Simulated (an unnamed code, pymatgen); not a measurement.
# From a powder pattern to the unit cell

A single-phase powder gives the lines below with X-rays of λ = 0.6887 Å. Its formula is Fe2CuP2.

The pattern is calculated, not measured: kinematic powder X-ray diffraction, neutral independent atoms without anomalous dispersion, Lorentz-polarisation factor of an unpolarised beam without monochromator (pymatgen; isotropic B of 1.58 Å² (Cu), 1.55 Å² (Fe) and 1.88 Å² (P)). Listed are lines of intensity 1 or more between 2° and 35°, the first 20.

| 2θ (°) | I |
| --- | --- |
| 4.564 | 34.4 |
| 9.136 | 9.8 |
| 13.723 | 35.9 |
| 15.140 | 41.2 |
| 16.475 | 87.6 |
| 18.869 | 28.1 |
| 21.225 | 79.1 |
| 21.722 | 1.8 |
| 21.993 | 100.0 |
| 22.970 | 14.9 |
| 23.150 | 3.7 |
| 25.362 | 19.4 |
| 25.597 | 7.2 |
| 27.647 | 1.4 |
| 30.194 | 20.3 |
| 31.474 | 16.6 |
| 32.372 | 1.5 |
| 33.303 | 6.1 |
| 33.687 | 8.2 |
| 33.941 | 4.3 |

**Task.** Index the lines, give the cell and say what the absences tell of the space group.

A cell with tetragonal axes accounts for every line: 1/d² = (h² + k²)/a² + l²/c². Least squares over the listed lines gives 1/a² = 0.143022 and 1/c² = 0.003343 Å⁻².

```
2θ (°)  1/d² obs     hkl  1/d² calc
 4.564   0.01337     002    0.01337
 9.136   0.05349     004    0.05349
13.723   0.12037     006    0.12036
15.140   0.14636     101    0.14637
16.475   0.17312     103    0.17311
18.869   0.22660     105    0.22661
21.225   0.28603     110    0.28604
21.722   0.29942     112    0.29942
21.993   0.30685     107    0.30685
22.970   0.33434  0 0 10    0.33434
23.150   0.33953     114    0.33954
25.362   0.40640     116    0.40641
25.597   0.41384     109    0.41384
27.647   0.48145  0 0 12    0.48145
30.194   0.57209     200    0.57209
31.474   0.62037  1 1 10    0.62039
32.372   0.65531  0 0 14    0.65531
33.303   0.69247     206    0.69245
33.687   0.70806  1 0 13    0.70806
33.941   0.71847     211    0.71845
```

Cell: a = 2.6442 Å, c = 17.2944 Å; volume 120.9 Å³.

All indices obey h+k+l=2n, so the lattice is body-centred (I). The space group sets no further condition on zones or rows. Absences alone leave I4, I-4, I4/m, I422, I4mm, I-4m2, I-42m and I4/mmm; intensities must choose among them.

In the model, 2 formula units of Fe2CuP2 fill the cell, 12.1 Å³ a site, density 6.51 g/cm³.

Structure used (Fe₂CuP₂, I4/mmm (no. 139)):

| site | atom | x | y | z |
| --- | --- | --- | --- | --- |
| 2a | Cu | 0 | 0 | 0 |
| 4e | Fe | 0 | 0 | 0.3013 |
| 4e | P | 1/2 | 1/2 | 0.3714 |

The structure is made up (other elements in a known structure type) and was relaxed with DFT (PBEsol) in that symmetry; it need not be stable.

What the underlying runs cost (Fe2CuP2), all on 4 threads of Arm Neoverse V1, shared host:

| program | run | level | atoms | k-mesh | cutoff | wall time |
| --- | --- | --- | --- | --- | --- | --- |
| pymatgen | X-ray powder pattern | – | – | – | – | 1.8 s |
| unnamed code | cell relaxation | PBEsol, spin-polarised | 5 | 12×12×12 | 420 eV | 6.9 min |

[Logs are printed without paths, hosts, clocks, repeated set-up lines and the standing remarks that a program may print on its own settings, such as how far it seeks lower states.]

[A formula made up here can match a known compound.]
